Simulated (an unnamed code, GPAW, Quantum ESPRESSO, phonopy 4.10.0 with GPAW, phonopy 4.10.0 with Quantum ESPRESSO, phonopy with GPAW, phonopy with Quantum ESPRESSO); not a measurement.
# Te2Pb (P-6m2): converging finite-displacement phonons

Wanted: convergence of finite-displacement phonons of Te2Pb (P-6m2).

Main program and level: Quantum ESPRESSO 7.5; DFT LDA, scalar-relativistic, plane waves, JTH PAW pseudopotentials (first level).

## Step 1: The structure

The cell holds 3 atoms: 1 Pb and 2 Te. Its edges and angles: a = 4.180 Å, b = 4.180 Å, c = 20.000 Å, α = 90.0°, β = 90.0°, γ = 120.0°. Vacuum lies along c.

As a file:

```cif
data_structure
_symmetry_space_group_name_H-M 'P 1'
_symmetry_Int_Tables_number 1
_cell_length_a 4.1800
_cell_length_b 4.1800
_cell_length_c 20.0000
_cell_angle_alpha 90.000
_cell_angle_beta 90.000
_cell_angle_gamma 120.000
_cell_volume 302.63
loop_
_atom_site_label
_atom_site_type_symbol
_atom_site_fract_x
_atom_site_fract_y
_atom_site_fract_z
_atom_site_occupancy
Pb1 Pb 0.33333 0.66667 0.50000 1
Te2 Te 0.66667 0.33333 0.59000 1
Te3 Te 0.66667 0.33333 0.41000 1
```

## Step 2: A probe with smearing

A cheap run with smearing and empty bands tells whether the crystal has a gap, which sets the smearing width and the k meshes later on.

This step: DFT LDA, scalar-relativistic, plane waves, PAW; PAW set soft_1 (unnamed code).

Contents of input.yaml:

```yaml
crystal:
  lattice:
    - [4.18, 0.0, 0.0]
    - [-2.09, 3.61999, 0.0]
    - [0.0, 0.0, 20.0]
  atoms:
    - { symbol: Pb, position: [0.333333, 0.666667, 0.5] }
    - { symbol: Te, position: [0.666667, 0.333333, 0.59] }
    - { symbol: Te, position: [0.666667, 0.333333, 0.41] }
kpoints:
  mp_grid: { grid: [6, 6, 1] }
hamiltonian:
  xc: lda
  pseudopotentials: { kind: paw, paw: { folder: soft_1 }, xc_functional: pbe }
scf:
  occupations: { method: gaussian, width: 0.1 }
output:
  forces: true
  stress: true
  eigenvalues: true
```

On the command line:

```
$ dft run input.yaml --threads 4 --pin off --max-ram 9216MiB --backend cpu --events-out ev --progress --plain --runs-dir out
```

Numbers of over 12 decimals in the logs are rounded to 6 here.

Log:

```text
Warning: the atoms were moved onto the symmetric positions of the space group found under crystal.symmetry.tolerance 1.0e-5 (fractional; no operation is sought that the atoms, as they stand in a round, miss by more than twice it, and no atom is moved by as much as it), and the run uses the moved positions. Before a round's move an operation carried an atom to 5.57e-6 Å from where it should land, the largest such dist [...]
Engine: dft, aarch64-unknown-linux-gnu
Pseudopotentials: kind: paw
Pseudopotential: Pb, paw, valence charge 14, recommended cutoff 420 eV (normal), soft_1/Pb.paw
Pseudopotential: Te, paw, valence charge 16, recommended cutoff 420 eV (normal), soft_1/Te.paw
Functional definition: SPW92
  exchange = slater_x
  correlation = pw_c
Crystal: 3 atoms, lattice volume = 302.631 Å³
Basis set: ecut = 420 eV, 5869 PW (Γ)
[...]
E_smearing   = -0.045385  (= −TS)
  E_closure    = 0.000000  (closes the sum)
  Σ components = -25257.380009   (vs F -25257.380009, Δ=0.00e0)
--- Forces (eV/Å), atoms counted from 1 ---
  atom   1  Pb     0.00000000     0.00000000     0.00000000
  atom   2  Te    -0.00000000    -0.00000000     0.92042723
  atom   3  Te     0.00000000    -0.00000000    -0.92042723
  max |Σ_I F_I| component: 3.70e-17 eV/Å
--- Stress (GPa, compression-positive) ---
        0.003382       0.000000       0.000000
        0.000000       0.003382       0.000000
        0.000000       0.000000       1.754743
  P = ⅓ Tr σ = 0.5872 GPa (5.872 kbar)
--- Band table (eV; the first three rows and the last of 7) ---
  k-point 0: bands = [... 19 lower, -1.7082, -1.7082, -1.4688, -0.7069, -0.7069, 2.2089, 2.2207, 2.2207, ... 1 higher]
  k-point 1: bands = [... 19 lower, -2.4107, -2.1761, -1.6234, -0.8828, -0.5577, 1.8758, 2.7736, 3.1224, ... 1 higher]
  k-point 2: bands = [... 19 lower, -3.8290, -2.8596, -1.3274, -1.2524, -1.1925, 1.7120, 2.7875, 3.2950, ... 1 higher]
  k-point 6: bands = [... 19 lower, -4.2132, -3.8841, -2.8088, -0.8430, -0.8375, 1.4477, 3.9705, 4.4139, ... 1 higher]
[key lines of the parts left out:]
SCF converged after 9 iterations
Free energy (F): -25257.380009 eV
Fermi energy:    -0.972946 eV
```

Wall time 1.7 s (4 threads of Arm Neoverse V1, shared host); peak memory 0.49 GiB; 5.9 s of CPU time.

Worked out from the results:

```
gap on the k-mesh : 0 eV
area per atom     : 5.044 Å²
```

No gap opens on this mesh, so smearing is kept.

## Step 3: The level's own cell, Quantum ESPRESSO LDA

A level has its own equilibrium cell, which is sought here; levels that aren't relaxed below take the first one's cell. Plane waves with JTH PAW potentials: the basis doesn't move with the atoms and converges with the cutoff.

This step: DFT LDA, scalar-relativistic, plane waves, JTH PAW pseudopotentials (Quantum ESPRESSO 7.5).

Contents of relax.py:

```python
import os
import numpy as np
from ase.io import read, write
from ase.calculators.espresso import Espresso, EspressoProfile
from ase.constraints import FixSymmetry
from ase.optimize import BFGS
from ase.filters import FrechetCellFilter

def calculator(label):
    return Espresso(profile=EspressoProfile(command='mpirun -n 4 pw.x -nk 4', pseudo_dir=os.path.abspath('pseudo')), directory=label,
                    pseudopotentials={'Pb': 'Pb.upf', 'Te': 'Te.upf'}, kpts=(12, 12, 1),
                    input_data=dict(ecutwfc=54.0, ecutrho=270.0, occupations='smearing', smearing='fd', degauss=0.00735, conv_thr=1e-10,
                                    mixing_beta=0.7, electron_maxstep=200, tprnfor=True, tstress=True, disk_io='none'))

atoms = read('POSCAR')
atoms.set_constraint(FixSymmetry(atoms, symprec=1e-3))
atoms.calc = calculator('relax')
opt = BFGS(FrechetCellFilter(atoms, mask=[1, 1, 0, 0, 0, 1]), trajectory='relax.traj')
if not opt.run(fmax=0.002, steps=80):
    raise RuntimeError('relaxation not converged')
print('cell', atoms.cell.cellpar().round(4), 'volume per atom', round(atoms.get_volume() / len(atoms), 4))
```

Contents of POSCAR:

```
Pb Te
 1.0000000000000000
     4.1799999999999997    0.0000000000000000    0.0000000000000000
    -2.0899999999999999    3.6199900000000000    0.0000000000000000
     0.0000000000000000    0.0000000000000000   20.0000000000000000
 Pb  Te 
   1   2
Direct
  0.3333330000000000  0.6666670000000000  0.5000000000000000
  0.6666670000000000  0.3333330000000000  0.5900000000000000
  0.6666670000000000  0.3333330000000000  0.4100000000000000
```

On the command line:

```
$ python relax.py
```

Log:

```text
[banners, grids, parts of the stress and lines that vanish by symmetry left out]
[clock times left out]
Step          Energy          fmax
BFGS:    0   -21098.019503        0.966713
BFGS:    1   -21098.045149        0.889004
BFGS:    2   -21098.225152        0.829298
BFGS:    3   -21098.258419        0.957858
[...]
BFGS:   13   -21098.759492        0.009578
BFGS:   14   -21098.759576        0.001979
cell [  3.4157   3.4157  20.      90.      90.     120.    ] volume per atom 67.3582
```

Relaxation path:

```csv
step,energy less that of the first step (eV),largest force (eV/Å),volume (Å³)
1,0.0000,0.9667,302.63
2,-0.0256,0.8890,302.57
3,-0.2056,0.0765,298.82
4,-0.2389,0.0500,295.14
5,-0.3463,0.4418,276.61
6,-0.4266,0.5369,260.76
7,-0.6162,0.3357,228.50
8,-0.7116,0.2385,199.97
9,-0.7295,0.1791,204.08
10,-0.7380,0.0764,204.22
11,-0.7397,0.0081,201.51
12,-0.7401,0.0008,202.21
13,-0.7401,0.0001,202.12
14,-0.7400,0.0004,201.90
15,-0.7401,0.0000,202.07
```

```
cell as run  before  after   change
      a (Å)   4.180  3.416  -18.3 %
      b (Å)   4.180  3.416  -18.3 %
```

The atoms that moved most (Å, along periodic axes as changes of fractional coordinates times the final cell, across vacuum about the mean position):

| atom | dx | dy | dz | length |
| --- | --- | --- | --- | --- |
| Te2 | 0.000 | 0.000 | 0.812 | 0.812 |
| Te3 | 0.000 | 0.000 | -0.812 | 0.812 |

Final coordinates:

```cif
data_structure
_symmetry_space_group_name_H-M 'P 1'
_symmetry_Int_Tables_number 1
_cell_length_a 3.4157
_cell_length_b 3.4157
_cell_length_c 20.0000
_cell_angle_alpha 90.000
_cell_angle_beta 90.000
_cell_angle_gamma 120.000
_cell_volume 202.07
loop_
_atom_site_label
_atom_site_type_symbol
_atom_site_fract_x
_atom_site_fract_y
_atom_site_fract_z
_atom_site_occupancy
Pb1 Pb 0.33333 0.66667 0.50000 1
Te2 Te 0.66667 0.33333 0.63060 1
Te3 Te 0.66667 0.33333 0.36940 1
```

Worked out from the results:

```yaml
area_per_atom: 3.368 Å²
```

The cutoff is raised for this step, since the stress converges more slowly than the forces and a low one would shrink the cell.

## Step 4: Displaced cells, Quantum ESPRESSO LDA (own cell)

At the zone centre all cells move alike, so single atoms of the unit cell are moved, by 0.02 Å along the few directions that symmetry leaves unlike. A plane-wave run of another program serves as the yardstick of the series.

Contents of forces.py:

```python
import os
import numpy as np
from ase.io import read, write
from ase.calculators.espresso import Espresso, EspressoProfile
from glob import glob

def calculator(label):
    return Espresso(profile=EspressoProfile(command='mpirun -n 4 pw.x -nk 4', pseudo_dir=os.path.abspath('pseudo')), directory=label,
                    pseudopotentials={'Pb': 'Pb.upf', 'Te': 'Te.upf'}, kpts=(12, 12, 1),
                    input_data=dict(ecutwfc=40.0, ecutrho=200.0, occupations='smearing', smearing='fd', degauss=0.00735, conv_thr=1e-10,
                                    mixing_beta=0.7, electron_maxstep=200, tprnfor=True, tstress=False, disk_io='none'))

forces = []
for name in sorted(glob('POSCAR-*')):
    atoms = read(name, format='vasp')
    atoms.calc = calculator(name.replace('POSCAR', 'disp'))
    forces.append(atoms.get_forces())
    print(name, 'energy', round(atoms.get_potential_energy(), 6), 'eV  largest force', round(float(abs(forces[-1]).max()), 5), 'eV/A', flush=True)
np.save('forces.npy', np.array(forces))
```

Contents of POSCAR:

```
Pb Te
 1.0000000000000000
     3.4156661999723683    0.0000000000000000    0.0000000000000000
    -1.7078330999861842    2.9580537000239291    0.0000000000000000
     0.0000000000000000    0.0000000000000000   20.0000000000000000
 Pb  Te 
   1   2
Direct
  0.3333333333333334  0.6666666666666666  0.5000000000000000
  0.6666666666666666  0.3333333333333334  0.6306014000000000
  0.6666666666666666  0.3333333333333334  0.3693986000000000
```

Contents of displace.py:

```python
import phonopy
from phonopy.interface.calculator import read_crystal_structure, write_supercells_with_displacements

cell, info = read_crystal_structure('POSCAR', interface_mode='vasp')
ph = phonopy.Phonopy(cell, supercell_matrix=[1, 1, 1], primitive_matrix='P')
ph.generate_displacements(distance=0.02, is_diagonal=False)
write_supercells_with_displacements('vasp', ph.supercell, ph.supercells_with_displacements)
ph.save('phonopy_disp.yaml')
print(len(ph.supercells_with_displacements), 'displaced supercells of', len(ph.supercell), 'atoms')
```

On the command line:

```
$ python displace.py
$ python forces.py
```

Log:

```text
POSCAR-001 energy -21098.737902 eV  largest force 0.0145 eV/A
POSCAR-002 energy -21098.737522 eV  largest force 0.0526 eV/A
POSCAR-003 energy -21098.737897 eV  largest force 0.01498 eV/A
POSCAR-004 energy -21098.73757 eV  largest force 0.04709 eV/A
POSCAR-005 energy -21098.737555 eV  largest force 0.04962 eV/A
```

Hardware: 4 MPI ranks.

The largest force components lie between 0.015 and 0.053 eV/Å. The forces are taken at 40 Ry, well under the cutoff of the relaxation, so they carry a larger basis error.

## Step 5: Force constants by phonopy, Quantum ESPRESSO LDA (own cell)

Forces over shifts give the constants, symmetry fills in the rest, and the drift of the forces is removed so that the acoustic modes vanish at Γ.

Contents of phonons.py:

```python
import numpy as np
import phonopy

ph = phonopy.load('phonopy_disp.yaml', produce_fc=False, is_nac=False)
f = np.load('forces.npy')
ph.forces = f - f.mean(axis=1, keepdims=True)
ph.produce_force_constants()
ph.symmetrize_force_constants()
ph.run_qpoints([[0, 0, 0]])
print('THz', np.round(ph.qpoints.frequencies[0], 3))
ph.set_irreps([0, 0, 0], degeneracy_tolerance=0.05)
ph.show_irreps()
```

On the command line:

```
$ python phonons.py
```

Log:

```text
THz [-0.     0.     0.     1.245  1.245  1.474  1.474  2.371  2.597]

-------------------------------
  Irreducible representations
-------------------------------
q-point: [0. 0. 0.]
Point group: -6m2
Point group at q-point: -6m2

Original rotation matrices:

     1         2         3         4         5         6
 --------  --------  --------  --------  --------  --------
  1  0  0  -1  1  0   0 -1  0   1  0  0  -1  1  0   0 -1  0
  0  1  0  -1  0  0   1 -1  0   0  1  0  -1  0  0   1 -1  0
  0  0  1   0  0 -1   0  0  1   0  0 -1   0  0  1   0  0 -1

     7         8         9        10        11        12
 --------  --------  --------  --------  --------  --------
  0 -1  0   1  0  0  -1  1  0   0 -1  0   1  0  0  -1  1  0
 -1  0  0   1 -1  0   0  1  0  -1  0  0   1 -1  0   0  1  0
  0  0 -1   0  0  1   0  0 -1   0  0  1   0  0 -1   0  0  1

Transformation matrix:

 1.000  0.000  0.000
 0.000  1.000  0.000
 0.000  0.000  1.000

Rotation matrices after transformation matrix:

     E        S3        C3        sgh       C3        S3
 --------  --------  --------  --------  --------  --------
  1  0  0  -1  1  0   0 -1  0   1  0  0  -1  1  0   0 -1  0
  0  1  0  -1  0  0   1 -1  0   0  1  0  -1  0  0   1 -1  0
  0  0  1   0  0 -1   0  0  1   0  0 -1   0  0  1   0  0 -1

    C'2       sgv       C'2       sgv       C'2       sgv
 --------  --------  --------  --------  --------  --------
  0 -1  0   1  0  0  -1  1  0   0 -1  0   1  0  0  -1  1  0
 -1  0  0   1 -1  0   0  1  0  -1  0  0   1 -1  0   0  1  0
  0  0 -1   0  0  1   0  0 -1   0  0  1   0  0 -1   0  0  1

Character table:

  1 (  -0.000): Not found. Try adjusting tolerance value in IRREPS.
    ( 3,   0.0) ( 2, 180.0) ( 0,   0.0) ( 1,   0.0) ( 0,   0.0) ( 2, 180.0)
    ( 1, 180.0) ( 1,   0.0) ( 1, 180.0) ( 1,   0.0) ( 1, 180.0) ( 1,   0.0)

  4 (   1.245): E'
    ( 2,   0.0) ( 1, 180.0) ( 1, 180.0) ( 2,   0.0) ( 1, 180.0) ( 1, 180.0)
    ( 0,   0.0) ( 0,   0.0) ( 0,   0.0) ( 0,   0.0) ( 0,   0.0) ( 0,   0.0)

  6 (   1.474): E''
    ( 2,   0.0) ( 1,   0.0) ( 1, 180.0) ( 2, 180.0) ( 1, 180.0) ( 1,   0.0)
    ( 0,   0.0) ( 0,   0.0) ( 0,   0.0) ( 0,   0.0) ( 0,   0.0) ( 0,   0.0)

  8 (   2.371): A2''
    ( 1,   0.0) ( 1, 180.0) ( 1,   0.0) ( 1, 180.0) ( 1,   0.0) ( 1, 180.0)
    ( 1, 180.0) ( 1,   0.0) ( 1, 180.0) ( 1,   0.0) ( 1, 180.0) ( 1,   0.0)

  9 (   2.597): A1'
    ( 1,   0.0) ( 1,   0.0) ( 1,   0.0) ( 1,   0.0) ( 1,   0.0) ( 1,   0.0)
    ( 1,   0.0) ( 1,   0.0) ( 1,   0.0) ( 1,   0.0) ( 1,   0.0) ( 1,   0.0)
```

Worked out from the results:

```yaml
highest_optical_zone_centre_mode_no_lo_to_term: 86.62 cm⁻¹
lowest_optical_zone_centre_mode: 41.54 cm⁻¹
```

No LO-TO term; unit eigenvectors of the mass-weighted matrix. Modes at Γ, with each element's share of the kinetic energy:

```csv
mode,frequency (cm⁻¹),Pb %,Te %
1,0.0,45,55
2,0.0,45,55
3,0.0,45,55
4,41.5,55,45
5,41.5,55,45
6,49.2,0,100
7,49.2,0,100
8,79.1,55,45
9,86.6,0,100
```

Displacements in mode 4 (41.5 cm⁻¹), the largest set to 1:
```
Pb1  0.00  1.00  0.00
Te2  0.00 -0.81  0.00
Te3  0.00 -0.81  0.00
```

Displacements in mode 6 (49.2 cm⁻¹), the largest set to 1:
```
Pb1  0.00  0.00  0.00
Te2 -0.21 -1.00  0.00
Te3  0.21  1.00  0.00
```

The lowest optical mode at Γ lies at 42 cm⁻¹.

## Step 6: Displaced cells, cutoff 800 eV

The cutoff sets the plane-wave basis or, with atomic orbitals, the real-space grid on which the energy ripples as atoms move; second derivatives magnify both errors, so it is scanned. Plane waves don't move with the atoms and converge with the cutoff; the PAW setups add fixed atomic parts.

This step: DFT LDA, scalar-relativistic, plane waves, GPAW PAW setups (GPAW 26.7.0).

Contents of forces.py:

```python
import os
import numpy as np
from ase.io import read, write
from gpaw import GPAW, PW, FermiDirac
from glob import glob
from ase.parallel import parprint, world

def calculator(label):
    return GPAW(mode=PW(800), xc='LDA', kpts={'size': (15, 15, 1), 'gamma': True}, occupations=FermiDirac(0.1),
                convergence={'forces': 1e-4, 'density': 1e-7}, maxiter=200, txt=label + '.txt')

forces = []
for name in sorted(glob('POSCAR-*')):
    atoms = read(name, format='vasp')
    atoms.calc = calculator(name.replace('POSCAR', 'disp'))
    forces.append(atoms.get_forces())
    parprint(name, 'energy', round(atoms.get_potential_energy(), 6), 'eV  largest force', round(float(abs(forces[-1]).max()), 5), 'eV/A', flush=True)
if world.rank == 0:
    np.save('forces.npy', np.array(forces))
```

POSCAR is that of step 4.

displace.py is that of step 4.

On the command line:

```
$ python displace.py
$ mpirun -n 4 gpaw python forces.py
```

Log:

```text
POSCAR-001 energy -11.753707 eV  largest force 0.05886 eV/A
POSCAR-002 energy -11.753398 eV  largest force 0.08109 eV/A
POSCAR-003 energy -11.753695 eV  largest force 0.05924 eV/A
POSCAR-004 energy -11.751955 eV  largest force 0.10055 eV/A
POSCAR-005 energy -11.754836 eV  largest force 0.03897 eV/A
```

The largest force components lie between 0.039 and 0.10 eV/Å.

## Step 7: From forces to phonons, cutoff 800 eV

phonons.py is that of step 5.

On the command line:

```
$ python phonons.py
```

Log:

```text
THz [-0.     0.     0.     1.191  1.191  1.462  1.462  2.205  2.448]

-------------------------------
  Irreducible representations
-------------------------------
q-point: [0. 0. 0.]
Point group: -6m2
Point group at q-point: -6m2

Original rotation matrices:

     1         2         3         4         5         6
 --------  --------  --------  --------  --------  --------
  1  0  0  -1  1  0   0 -1  0   1  0  0  -1  1  0   0 -1  0
  0  1  0  -1  0  0   1 -1  0   0  1  0  -1  0  0   1 -1  0
  0  0  1   0  0 -1   0  0  1   0  0 -1   0  0  1   0  0 -1

     7         8         9        10        11        12
 --------  --------  --------  --------  --------  --------
[...]
Transformation matrix:

 1.000  0.000  0.000
 0.000  1.000  0.000
 0.000  0.000  1.000

Rotation matrices after transformation matrix:

     E        S3        C3        sgh       C3        S3
 --------  --------  --------  --------  --------  --------
[...]
C'2       sgv       C'2       sgv       C'2       sgv
 --------  --------  --------  --------  --------  --------
[...]
-1  0  0   1 -1  0   0  1  0  -1  0  0   1 -1  0   0  1  0
  0  0 -1   0  0  1   0  0 -1   0  0  1   0  0 -1   0  0  1

Character table:

  1 (  -0.000): Not found. Try adjusting tolerance value in IRREPS.
    ( 3,   0.0) ( 2, 180.0) ( 0,   0.0) ( 1,   0.0) ( 0,   0.0) ( 2, 180.0)
    ( 1, 180.0) ( 1,   0.0) ( 1, 180.0) ( 1,   0.0) ( 1, 180.0) ( 1,   0.0)

  4 (   1.191): E'
    ( 2,   0.0) ( 1, 180.0) ( 1, 180.0) ( 2,   0.0) ( 1, 180.0) ( 1, 180.0)
[...]
6 (   1.462): E''
[...]
8 (   2.205): A2''
[...]
9 (   2.448): A1'
    ( 1,   0.0) ( 1,   0.0) ( 1,   0.0) ( 1,   0.0) ( 1,   0.0) ( 1,   0.0)
    ( 1,   0.0) ( 1,   0.0) ( 1,   0.0) ( 1,   0.0) ( 1,   0.0) ( 1,   0.0)
```

The highest optical mode goes from 87 cm⁻¹ in the first run to 82 cm⁻¹ in the same cell.

## Step 8: Side by side: Quantum ESPRESSO LDA JTH PAW 40 (own cell) and GPAW LDA 800

Modes are matched by rank at each shared wavevector, so modes of unlike symmetry can be paired where their order differs.

Worked out from the results:

| Property | Result |
| --- | --- |
| root-mean-square difference | 3.22 cm⁻¹ |
| largest difference | 5.52 cm⁻¹ |

Mode numbers are those of the first run; the acoustic modes at Γ are left out. Frequencies side by side, by row:

| q (reciprocal lattice) | mode | Quantum ESPRESSO LDA JTH PAW 40 (own cell) (cm⁻¹) | GPAW LDA 800 (cm⁻¹) |
| --- | --- | --- | --- |
| 0 0 0 | 4 | 41.54 | 39.72 |
| 0 0 0 | 5 | 41.54 | 39.72 |
| 0 0 0 | 6 | 49.18 | 48.77 |
| 0 0 0 | 7 | 49.18 | 48.77 |
| 0 0 0 | 8 | 79.08 | 73.56 |
| 0 0 0 | 9 | 86.62 | 81.66 |

The largest difference on the solved modes is 5.5 cm⁻¹, 6.4 % of the first level's highest frequency, between 79 and 74 cm⁻¹ as paired by rank.

## Step 9: Displaced cells, cutoff 200 eV

Edit forces.py of step 6 so:

```diff
@@ -8,3 +8,3 @@
 def calculator(label):
-    return GPAW(mode=PW(800), xc='LDA', kpts={'size': (15, 15, 1), 'gamma': True}, occupations=FermiDirac(0.1),
+    return GPAW(mode=PW(200), xc='LDA', kpts={'size': (15, 15, 1), 'gamma': True}, occupations=FermiDirac(0.1),
                 convergence={'forces': 1e-4, 'density': 1e-7}, maxiter=200, txt=label + '.txt')
```

POSCAR is that of step 6.

displace.py is that of step 6.

On the command line:

```
$ python displace.py
$ mpirun -n 4 gpaw python forces.py
```

Log:

```text
POSCAR-001 energy -10.631092 eV  largest force 0.03729 eV/A
POSCAR-002 energy -10.630727 eV  largest force 0.06263 eV/A
POSCAR-003 energy -10.631114 eV  largest force 0.03768 eV/A
POSCAR-004 energy -10.629793 eV  largest force 0.08192 eV/A
POSCAR-005 energy -10.631818 eV  largest force 0.0266 eV/A
```

Hardware: 4 MPI ranks.

The largest force components lie between 0.027 and 0.082 eV/Å.

[end of part 1 of 2]

[Host names and launcher messages were left out of these logs when they were recorded.]

[Logs are printed without paths, hosts, clocks, repeated set-up lines and the standing remarks that a program may print on its own settings, such as how far it seeks lower states.]

[Hosts, paths, dates, database ids (printed as entryN), source tags and the programs' standing remarks are cut or masked in the printed files.]
